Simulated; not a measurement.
Rows from a G0W0 calculation on ScAlN2 (wurtzite [0001] superlattice) (P3m1) (G0W0 on PBEsol, plane waves, PAW; PAW set soft_1; 6×6×4 mesh, 32 empty bands, screening to 44 eV, PAW set soft_1 files), in eV. Spin-orbit coupling is left out.

The structure was built from a prototype and need not be the compound's stable phase.

| row | Σx | Σc | Vxc | Z |
| --- | --- | --- | --- | --- |
| A | -21.05 | 3.72 | -17.53 | 0.76 |
| B | -21.35 | 3.62 | -18.01 | 0.76 |
| C | -9.36 | -5.21 | -16.35 | 0.77 |
| D | -10.29 | -6.13 | -18.53 | 0.75 |
| E | -9.54 | -4.41 | -15.58 | 0.79 |
| F | -8.92 | -3.57 | -13.33 | 0.81 |

Which rows are filled states and which are empty ones, and how can one tell?

Filled: A and B. Empty: C, D, E and F. The sign of Σc tells: for a filled state bare exchange, which holds its interaction with itself, lies below Vxc (Σx − Vxc is -3.3 eV or lower here) and screening gives part back as a positive Σc. For an empty state Σx lies above Vxc (+4.4 eV or more) and the Coulomb hole leaves Σc negative.

Run time: 19 s on 8 threads of Arm Neoverse N1, shared host (G0W0, PBEsol, ScAlN2, 4 atoms, k-mesh 6×6×4, cutoff 420 eV, 32 empty bands, screening cutoff 44 eV, contour deformation).

[Runs of the session that timed out or met a known fault of the program may be left out.]

[Cells called generated may have been cut or substituted from an entry of the Crystallography Open Database or the Materials Project.]

[Hosts, paths, dates, database ids (printed as entryN), source tags and the programs' standing remarks are cut or masked in the printed files.]
